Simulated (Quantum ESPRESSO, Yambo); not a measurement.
# SnSe2 (1T monolayer): G0W0 with Yambo, start to end, part 2 of 3

How does a plane-wave GW calculation on SnSe2 (1T monolayer) run from the first input to the gap?

Quantum ESPRESSO 7.5 and Yambo 5.3.0; PBE and many-body steps on it, plane waves. Known limits of the many-body steps: not at the basis limit.

So far. Step 3 (Ground state): The gap is indirect, with the least direct gap 0.31 eV higher.

## (4) Bands along the symmetry lines

Level of this step: DFT, PBE with spin-orbit coupling, plane waves, norm-conserving pseudopotentials (Quantum ESPRESSO).

Levels along a band path, at the cheap level, show where the edges lie and whether the meshes to come will hold them.

pw.in

```
&control
  calculation = 'bands'
  prefix = 'x'
  outdir = 'o'
  pseudo_dir = 'pseudo'
/
&system
  ibrav = 0
  nat = 3
  ntyp = 2
  ecutwfc = 104.0
  nbnd = 82
  force_symmorphic = .true.
  noncolin = .true.
  lspinorb = .true.
/
&electrons
  conv_thr = 1e-9
  electron_maxstep = 80
  diago_full_acc = .true.
  diago_thr_init = 5e-6
/
ATOMIC_SPECIES
  Sn 118.71 Sn.upf
  Se 78.971 Se.upf
CELL_PARAMETERS angstrom
  3.8732937303 -0.0000000001 0.0000000000
  -1.9366468651 3.3543707668 0.0000000000
  0.0000000000 0.0000000000 15.0000000000
ATOMIC_POSITIONS crystal
  Sn 0.0000000000 0.0000000000 0.5000000000
  Se 0.3333333333 0.6666666667 0.6063661892
  Se 0.6666666667 0.3333333333 0.3936338108
K_POINTS crystal
  25
  0.00000000 0.00000000 0.00000000 1
  0.06250000 0.00000000 0.00000000 1
  0.12500000 0.00000000 0.00000000 1
  0.18750000 0.00000000 0.00000000 1
  0.25000000 0.00000000 0.00000000 1
  0.31250000 0.00000000 0.00000000 1
  0.37500000 0.00000000 0.00000000 1
  0.43750000 0.00000000 0.00000000 1
  0.50000000 0.00000000 0.00000000 1
  0.47916667 0.04166667 0.00000000 1
  0.45833333 0.08333333 0.00000000 1
  0.43750000 0.12500000 0.00000000 1
  0.41666666 0.16666666 0.00000000 1
  0.39583333 0.20833333 0.00000000 1
  0.37500000 0.25000000 0.00000000 1
  0.35416666 0.29166666 0.00000000 1
  0.33333333 0.33333333 0.00000000 1
  0.29166666 0.29166666 0.00000000 1
  0.25000000 0.25000000 0.00000000 1
  0.20833333 0.20833333 0.00000000 1
  0.16666666 0.16666666 0.00000000 1
  0.12500000 0.12500000 0.00000000 1
  0.08333333 0.08333333 0.00000000 1
  0.04166667 0.04166667 0.00000000 1
  0.00000000 0.00000000 0.00000000 1
```

The run is started by

```console
$ OMP_NUM_THREADS=1 mpirun -n 8 pw.x -nk 8 -in pw.in > pw.out
```

What it wrote:

```text
[banner, memory and clock lines left out]
Program PWSCF v.7.5 starts

     Atomic positions and unit cell read from directory:
     o/x.save/

     Message from routine setup:
     using ibrav=0 with symmetry is DISCOURAGED, use correct ibrav instead

     G-vector sticks info

     bravais-lattice index     =            0
     lattice parameter (alat)  =       7.3195  a.u.
     unit-cell volume          =    1315.1623 (a.u.)^3
     number of atoms/cell      =            3
     number of atomic types    =            2
     number of electrons       =        70.00
     number of Kohn-Sham states=           82
     kinetic-energy cutoff     =     104.0000  Ry
     charge density cutoff     =     416.0000  Ry
     Exchange-correlation= PBE
                           (   1   4   3   4   0   0   0)
     Non magnetic calculation with spin-orbit

     celldm(1)=   7.319464  celldm(2)=   0.000000  celldm(3)=   0.000000
     celldm(4)=   0.000000  celldm(5)=   0.000000  celldm(6)=   0.000000

     crystal axes: (cart. coord. in units of alat)
               a(1) = (   1.000000  -0.000000   0.000000 )
               a(2) = (  -0.500000   0.866025   0.000000 )
               a(3) = (   0.000000   0.000000   3.872673 )

     reciprocal axes: (cart. coord. in units 2 pi/alat)
               b(1) = (  1.000000  0.577350 -0.000000 )
               b(2) = (  0.000000  1.154701 -0.000000 )
               b(3) = ( -0.000000 -0.000000  0.258220 )
     Pseudo is Norm-conserving + core correction, Zval = 22.0
     Generated using ONCVPSP code by D. R. Hamann
     Using radial grid of 1668 points, 10 beta functions with:
     Pseudo is Norm-conserving + core correction, Zval = 24.0
     Generated using ONCVPSP code by D. R. Hamann
     Using radial grid of 1214 points, 10 beta functions with:
     Sn               22.00   118.71000     Sn( 1.00)
     Se               24.00    78.97100     Se( 1.00)

     12 Sym. Ops., with inversion, found

   Cartesian axes

     site n.     atom                  positions (alat units)
         1        Sn     tau(   1) = (   0.0000000   0.0000000   1.9363365  )
         2        Se     tau(   2) = (  -0.0000000   0.5773503   2.3482580  )
         3        Se     tau(   3) = (   0.5000000   0.2886751   1.5244150  )

     number of k points=    25
                       cart. coord. in units 2pi/alat
        k(    1) = (   0.0000000   0.0000000   0.0000000), wk =   0.0400000
        k(    2) = (   0.0625000   0.0360844   0.0000000), wk =   0.0400000
        k(    3) = (   0.1250000   0.0721688   0.0000000), wk =   0.0400000
[...]
[... 13 further rows ...]
        k(   24) = (   0.0416667   0.0721688   0.0000000), wk =   0.0400000
        k(   25) = (   0.0000000   0.0000000   0.0000000), wk =   0.0400000

     Dense  grid:   188435 G-vectors     FFT dimensions: (  48,  48, 192)

     The potential is recalculated from file :
     o/x.save/charge-density

     Starting wfcs are   78 randomized atomic wfcs +    4 random wfcs

     Band Structure Calculation

     End of band structure calculation

          k = 0.0000 0.0000 0.0000 ( 23571 PWs)   bands (ev):

  -206.7703-206.7703-206.7703-206.7703-150.2447-150.2447-150.2447-150.2447
  -144.3869-144.3869-144.3869-144.3869-144.3591-144.3591-144.3591-144.3591
  -128.8892-128.8892 -89.9419 -89.9419 -82.3804 -82.3804 -82.3741 -82.3741
   -47.0347 -47.0347 -47.0346 -47.0346 -46.9990 -46.9990 -46.9988 -46.9988
   -46.1483 -46.1483 -46.1482 -46.1482 -46.1176 -46.1176 -46.1174 -46.1174
   -46.1025 -46.1025 -46.1023 -46.1023 -21.5571 -21.5571 -21.5377 -21.5377
[...]
5.9006   5.9006

          k = 0.0625 0.0361 0.0000 ( 23549 PWs)   bands (ev):

  -206.7703-206.7703-206.7703-206.7703-150.2447-150.2447-150.2447-150.2447
[...]
-128.8892-128.8892 -89.9419 -89.9419 -82.3805 -82.3805 -82.3741 -82.3741
[...]
5.9285   5.9285

          k = 0.1250 0.0722 0.0000 ( 23527 PWs)   bands (ev):

[...]
-128.8892-128.8892 -89.9419 -89.9419 -82.3805 -82.3805 -82.3741 -82.3741
[...]
6.0115   6.0115

[...]
k = 0.0417 0.0722 0.0000 ( 23551 PWs)   bands (ev):

[...]
-128.8892-128.8892 -89.9419 -89.9419 -82.3805 -82.3805 -82.3741 -82.3741
[...]
5.9379   5.9379

          k = 0.0000 0.0000 0.0000 ( 23571 PWs)   bands (ev):

  -206.7703-206.7703-206.7703-206.7703-150.2447-150.2447-150.2447-150.2447
  -144.3869-144.3869-144.3869-144.3869-144.3591-144.3591-144.3591-144.3591
  -128.8892-128.8892 -89.9419 -89.9419 -82.3804 -82.3804 -82.3741 -82.3741
[...]
-0.1500  -0.1500  -0.0886  -0.0886   0.1905   0.1905   1.6455   1.6455
     3.1502   3.1502   4.5112   4.5112   4.9207   4.9207   5.2917   5.2917
     5.9006   5.9006

     XML data file, pseudopotentials, collected wavefunctions
```

It took 76 s on 8 MPI ranks of Arm Neoverse V2, shared host; peak memory 3.8 GiB.

Numbers from this step:

| Item | Value |
| --- | --- |
| gap | 0.7542 eV |
| k of the valence top | 0, 0, 0 |
| k of the conduction bottom | 0.5, 0, 0 |
| least direct gap | 1.080 eV |

The gap is 0.754 eV, −0.055 eV from the run before at this level.

The electronic bands at the labelled points (eV, zero at the top of the highest filled band):

| point | band 67 | band 68 | band 69 | band 70 | band 71 | band 72 | band 73 | band 74 |
| --- | --- | --- | --- | --- | --- | --- | --- | --- |
| Γ | -0.28 | -0.28 | 0.00 | 0.00 | 1.46 | 1.46 | 2.96 | 2.96 |
| halfway | -0.81 | -0.81 | -0.12 | -0.12 | 1.75 | 1.75 | 3.97 | 3.97 |
| M | -0.75 | -0.75 | -0.33 | -0.33 | 0.75 | 0.75 | 4.02 | 4.02 |
| halfway | -0.88 | -0.88 | -0.64 | -0.64 | 1.49 | 1.49 | 4.96 | 4.96 |
| K | -0.86 | -0.86 | -0.79 | -0.79 | 1.76 | 1.76 | 5.12 | 5.12 |
| halfway | -0.92 | -0.92 | -0.46 | -0.46 | 2.06 | 2.06 | 4.54 | 4.54 |
| Γ | -0.28 | -0.28 | 0.00 | 0.00 | 1.46 | 1.46 | 2.96 | 2.96 |

## (5) Empty states on the mesh, 6×6×1 mesh, 196 bands

The sums over transitions need many empty states on a uniform mesh; this step solves for them.

pw.in

```
&control
  calculation = 'nscf'
  prefix = 'x'
  outdir = 'o'
  pseudo_dir = 'pseudo'
/
&system
  ibrav = 0
  nat = 3
  ntyp = 2
  ecutwfc = 104.0
  nbnd = 196
  force_symmorphic = .true.
  noncolin = .true.
  lspinorb = .true.
/
&electrons
  conv_thr = 1e-9
  electron_maxstep = 80
  diago_full_acc = .true.
  diago_thr_init = 5e-6
/
ATOMIC_SPECIES
  Sn 118.71 Sn.upf
  Se 78.971 Se.upf
CELL_PARAMETERS angstrom
  3.8732937303 -0.0000000001 0.0000000000
  -1.9366468651 3.3543707668 0.0000000000
  0.0000000000 0.0000000000 15.0000000000
ATOMIC_POSITIONS crystal
  Sn 0.0000000000 0.0000000000 0.5000000000
  Se 0.3333333333 0.6666666667 0.6063661892
  Se 0.6666666667 0.3333333333 0.3936338108
K_POINTS automatic
  6 6 1 0 0 0
```

The run is started by

```console
$ OMP_NUM_THREADS=1 mpirun -n 8 pw.x -nk 4 -in pw.in > pw.out
```

What it wrote:

```text
[banner, memory and clock lines left out]
Program PWSCF v.7.5 starts

     Atomic positions and unit cell read from directory:
     o/x.save/

     Message from routine setup:
     using ibrav=0 with symmetry is DISCOURAGED, use correct ibrav instead

     bravais-lattice index     =            0
     lattice parameter (alat)  =       7.3195  a.u.
     unit-cell volume          =    1315.1623 (a.u.)^3
     number of atoms/cell      =            3
     number of atomic types    =            2
     number of electrons       =        70.00
     number of Kohn-Sham states=          196
     kinetic-energy cutoff     =     104.0000  Ry
     charge density cutoff     =     416.0000  Ry
     Exchange-correlation= PBE
                           (   1   4   3   4   0   0   0)
     Non magnetic calculation with spin-orbit

     celldm(1)=   7.319464  celldm(2)=   0.000000  celldm(3)=   0.000000
     celldm(4)=   0.000000  celldm(5)=   0.000000  celldm(6)=   0.000000

     crystal axes: (cart. coord. in units of alat)
               a(1) = (   1.000000  -0.000000   0.000000 )
               a(2) = (  -0.500000   0.866025   0.000000 )
               a(3) = (   0.000000   0.000000   3.872673 )

     reciprocal axes: (cart. coord. in units 2 pi/alat)
               b(1) = (  1.000000  0.577350 -0.000000 )
               b(2) = (  0.000000  1.154701 -0.000000 )
               b(3) = ( -0.000000 -0.000000  0.258220 )
     Pseudo is Norm-conserving + core correction, Zval = 22.0
     Generated using ONCVPSP code by D. R. Hamann
     Using radial grid of 1668 points, 10 beta functions with:
     Pseudo is Norm-conserving + core correction, Zval = 24.0
     Generated using ONCVPSP code by D. R. Hamann
     Using radial grid of 1214 points, 10 beta functions with:
     Sn               22.00   118.71000     Sn( 1.00)
     Se               24.00    78.97100     Se( 1.00)

     12 Sym. Ops., with inversion, found

   Cartesian axes

     site n.     atom                  positions (alat units)
         1        Sn     tau(   1) = (   0.0000000   0.0000000   1.9363365  )
         2        Se     tau(   2) = (  -0.0000000   0.5773503   2.3482580  )
         3        Se     tau(   3) = (   0.5000000   0.2886751   1.5244150  )

     number of k points=     7
                       cart. coord. in units 2pi/alat
        k(    1) = (   0.0000000   0.0000000   0.0000000), wk =   0.0277778
        k(    2) = (   0.0000000   0.1924501   0.0000000), wk =   0.1666667
        k(    3) = (   0.0000000   0.3849002   0.0000000), wk =   0.1666667
        k(    4) = (  -0.0000000  -0.5773503   0.0000000), wk =   0.0833333
        k(    5) = (   0.1666667   0.2886751   0.0000000), wk =   0.1666667
        k(    6) = (   0.1666667   0.4811252   0.0000000), wk =   0.3333333
        k(    7) = (   0.3333333   0.5773503   0.0000000), wk =   0.0555556

     Dense  grid:   188435 G-vectors     FFT dimensions: (  48,  48, 192)

     The potential is recalculated from file :
     o/x.save/charge-density

     Starting wfcs are   78 randomized atomic wfcs +  118 random wfcs

     Band Structure Calculation

     End of band structure calculation

          k = 0.0000 0.0000 0.0000 ( 23571 PWs)   bands (ev):

  -206.7703-206.7703-206.7703-206.7703-150.2447-150.2447-150.2447-150.2447
  -144.3869-144.3869-144.3869-144.3869-144.3591-144.3591-144.3591-144.3591
  -128.8892-128.8892 -89.9419 -89.9419 -82.3804 -82.3804 -82.3741 -82.3741
   -47.0347 -47.0347 -47.0346 -47.0346 -46.9990 -46.9990 -46.9988 -46.9988
   -46.1483 -46.1483 -46.1482 -46.1482 -46.1176 -46.1176 -46.1174 -46.1174
   -46.1025 -46.1025 -46.1023 -46.1023 -21.5571 -21.5571 -21.5377 -21.5377
[...]
[... 13 further rows ...]
[...]
28.0117  28.0117  28.4948  28.4949

          k = 0.0000 0.1925 0.0000 ( 23527 PWs)   bands (ev):

  -206.7703-206.7703-206.7703-206.7703-150.2447-150.2447-150.2447-150.2447
  -144.3869-144.3869-144.3869-144.3869-144.3591-144.3591-144.3591-144.3591
  -128.8892-128.8892 -89.9419 -89.9419 -82.3805 -82.3805 -82.3741 -82.3741
[...]
[... 13 further rows ...]
[...]
26.8508  26.8508  27.6134  27.6143

          k = 0.0000 0.3849 0.0000 ( 23518 PWs)   bands (ev):

  -206.7703-206.7703-206.7703-206.7703-150.2447-150.2447-150.2447-150.2447
  -144.3869-144.3869-144.3869-144.3869-144.3591-144.3591-144.3591-144.3591
  -128.8892-128.8892 -89.9419 -89.9419 -82.3806 -82.3806 -82.3741 -82.3741
[...]
4.2724   4.2724   5.5308   5.5308   5.8294   5.8294   6.4732   6.4732
     [... 13 further rows ...]
    26.8343  26.8343  26.9322  26.9322  27.2379  27.2379  27.5576  27.5576
    27.9069  27.9070  28.4223  28.4223

          k =-0.0000-0.5774 0.0000 ( 23560 PWs)   bands (ev):

     [... further k-points ...]

     highest occupied, lowest unoccupied level (ev):     0.1905    0.9448

     XML data file, pseudopotentials, collected wavefunctions
```

Elapsed: 1.7 min, on 8 MPI ranks; peak memory 3.7 GiB.

This step gave:

```
gap                                                           : 0.7542 eV
k of the valence top                                          : 0, 0, 0
k of the conduction bottom                                    : 0, -0.5, 0
least direct gap                                              : 1.080 eV
k points computed                                             : 7
lowest point of the top converged band, above the valence top : 27.20 eV
```

On this mesh the gap is 0.754 eV.

## (6) Conversion and set-up

This step: Yambo 5.3.0; conversion and set-up on PBE with spin-orbit coupling, plane waves, norm-conserving pseudopotentials.

The states are converted to the many-body program's format and the q mesh is built.

The run is started by

```console
$ (cd o/x.save; p2y > p2y.log; mv SAVE ../..); yambo > setup.log
```

What it wrote:

```text
 Yambo, version 5.3.0

 [02] CORE Variables Setup
 =========================

  [02.01] Unit cells
  ==================

  Cell kind             :  HCP
  Atoms in the cell     :  Sn  Se
  number of Sn atoms    :  1
  number of Se atoms    :  2

  List of atomic masses
  Mass of Sn    :  118.7100
  Mass of Se    :  78.97100

  List of atomic coordinates    : [cc]
  Sn1       :   0.00000   0.00000  14.17295  order 1
  Se1       : -0.30298E-09   4.2259       17.188      order 2
  Se2       :   3.65973   2.11295  11.15790  order 3

  Alat factors          :   7.31946   6.33884  28.34589 [a.u.]
  Direct lattice volume :   1315.16    [a.u.]
  Direct lattice vectors:  A[ 1 ]  A[ 2 ]  A[ 3 ]
   A[ 1 ]:   1.0000     -0.29812E-10   0.0000      [iru]
    7.3195     -0.18897E-09   0.0000      [cc]
   A[ 2 ]: -0.500000  1.000000  0.000000  [iru]
  -3.659732  6.338842  0.000000  [cc]
   A[ 3 ]:  0.000000  0.000000  1.000000  [iru]
    0.00000   0.00000  28.34589  [cc]

  Recip. lattice volume :  0.188608 [a.u.]
  Recip. lattice vectors:  B[ 1 ]  B[ 2 ]  B[ 3 ]
   B[ 1 ]:  1.000000  0.500000  0.000000  [iku]
   0.858421  0.495610 -0.000000  [cc]
   B[ 2 ]:  0.29812E-10   1.0000       0.0000      [iku]
   0.25591E-10  0.99122      -0.0000      [cc]
   B[ 3 ]:  0.000000  0.000000  1.000000  [iku]
  -0.000000 -0.000000  0.221661  [cc]

  [02.02] Symmetries
  ==================

  Inversion symmetry    : yes
  Spatial inversion     : yes
  Inversion index       :   7
  K-space Time-reversal : no
  Magnetic symmetries   : no
  Group table correct   : yes
  Symmetries units      :  [cc]

   [S  1]:   1.0000     -0.95069E-27   0.0000      0.23241E-17   1.0000       0.0000       0.0000       0.0000       1.0000
   [S  2]:   1.0000     -0.51636E-10   0.0000     -0.29812E-10  -1.0000       0.0000       0.0000       0.0000      -1.0000
   [S  3]: -0.500000  0.866025  0.000000 -0.866025 -0.500000  0.000000  0.000000  0.000000  1.000000
[...]
[S 11]:  0.500000  0.866025  0.000000  0.866025 -0.500000  0.000000  0.000000  0.000000  1.000000
   [S 12]:  0.500000 -0.866025  0.000000 -0.866025 -0.500000  0.000000  0.000000  0.000000  1.000000

  [02.03] Reciprocal space
  ========================

  nG shells         :   8183
  nG charge         :  188435
  nG WFs            :  27503
  nC WFs            :  23640
  G-vecs. in first 80 shells:  [ Number ]
     1    3    5    7    9   15   27   39   41
    53   65   67   79   81   93   99  111  123
   125  137  149  161  167  179  181  193  205
[...]
809   811   823   835   841   865   877   889
  ...
  Shell energy in first 80 shells:  [ mHa ]
[...]
4323.21      4421.32      4421.72      4445.89      4446.36      4519.59      4642.43      4642.58      4643.06
    4814.39      4815.10      4937.62      5011.09      5011.40      5035.50      5305.73      5306.36      5428.72
[...]
WF components:  23527
  K [3]          [rlu]: -0.36669E-26  0.33333       0.0000
         WF components:  23518
  K [4]          [rlu]:  0.70890E-26 -0.50000       0.0000
         WF components:  23560
  K [5]          [rlu]:  0.166667  0.166667  0.000000
         WF components:  23534
  K [6]          [rlu]:  0.166667  0.333333  0.000000
         WF components:  23572
  K [7]          [rlu]:  0.333333  0.333333  0.000000
         WF components:  23640

  [02.05] Energies & Occupations
  ==============================

  [X] === General ===
  [X] Electronic Temperature                        :  0.000000  0.000000 [eV K]
  [X] Bosonic    Temperature                        :  0.000000  0.000000 [eV K]
  [X] Finite Temperature mode                       : no
  [X] El. density                                   :  0.35918E+24 [cm-3]
  [X] Fermi Level                                   :  0.190518 [eV]

  [X] === Gaps and Widths ===
  [X] Conduction Band Min                           :  0.754243 [eV]
  [X] Valence Band Max                              :  0.000000 [eV]
  [X] Filled Bands                                  :   70
  [X] Empty Bands                                   :   71  196
  [X] Direct Gap                                    :  1.079692 [eV]
  [X] Direct Gap localized at k                     :   4
  [X] Indirect Gap                                  :  0.754243 [eV]
  [X] Indirect Gap between kpts                     :   1   4
  [X] Last valence band width                       :  0.786190 [eV]
  [X] 1st conduction band width                     :  1.349995 [eV]

  E @ K [1]:  [eV]
  -206.9608 -206.9608 -206.9608 -206.9608 -150.4352 -150.4352 -150.4352 -150.4352
[...]
[... 6 further rows ...]
[...]
occ @ K [1]
[...]
[... 6 further rows ...]
[...]
E @ K [2]:  [eV]
[...]
[... 6 further rows ...]
[...]
occ @ K [2]
[...]
E @ K [3]:  [eV]
[...]
occ @ K [3]
[...]
E @ K [4]:  [eV]
[...]
occ @ K [4]
[...]
E @ K [5]:  [eV]
[...]
occ @ K [5]
[...]
E @ K [6]:  [eV]
[...]
occ @ K [6]
[...]
E @ K [7]:  [eV]
[...]
[... 6 further rows ...]
[...]
occ @ K [7]
[...]
[... 6 further rows ...]
   0.000000  0.000000  0.000000  0.000000  0.000000  0.000000  0.000000  0.000000
   0.000000  0.000000  0.000000  0.000000  0.000000  0.000000  0.000000  0.000000

 [03] Transferred momenta grid and indexing
 ==========================================

 IBZ Q-points                                      :   7
 BZ  Q-points                                      :   36

 K/Q-points units:
 rlu = crystal or reduced units; cc = cartesian coordinates; iku = interal k-units

 Q [1]          [rlu]:  0.000000  0.000000  0.000000
 Q [2]          [rlu]:  0.44728E-18  0.16667       0.0000
 Q [3]          [rlu]:  0.89455E-18  0.33333       0.0000
 Q [4]          [rlu]: -0.13418E-17 -0.50000       0.0000
 Q [5]          [rlu]:  0.166667  0.166667  0.000000
 Q [6]          [rlu]:  0.166667  0.333333  0.000000
 Q [7]          [rlu]:  0.333333  0.333333  0.000000

  [03.01] X indexes
  =================

   [03.01.01] Sigma indexes
   ========================

 [06] Game Over & Game summary
```

(Part 2 of 3 ends here.)

[Paths, hosts, dates, memory and timing lines, banners, echoed tables and standing remarks are left out of the program output.]

[Logs are printed without paths, hosts, clocks, repeated set-up lines and the standing remarks that a program may print on its own settings, such as how far it seeks lower states.]

[Runs of the session that timed out or met a known fault of the program may be left out.]

[Hosts, paths, dates, database ids (printed as entryN), source tags and the programs' standing remarks are cut or masked in the printed files.]
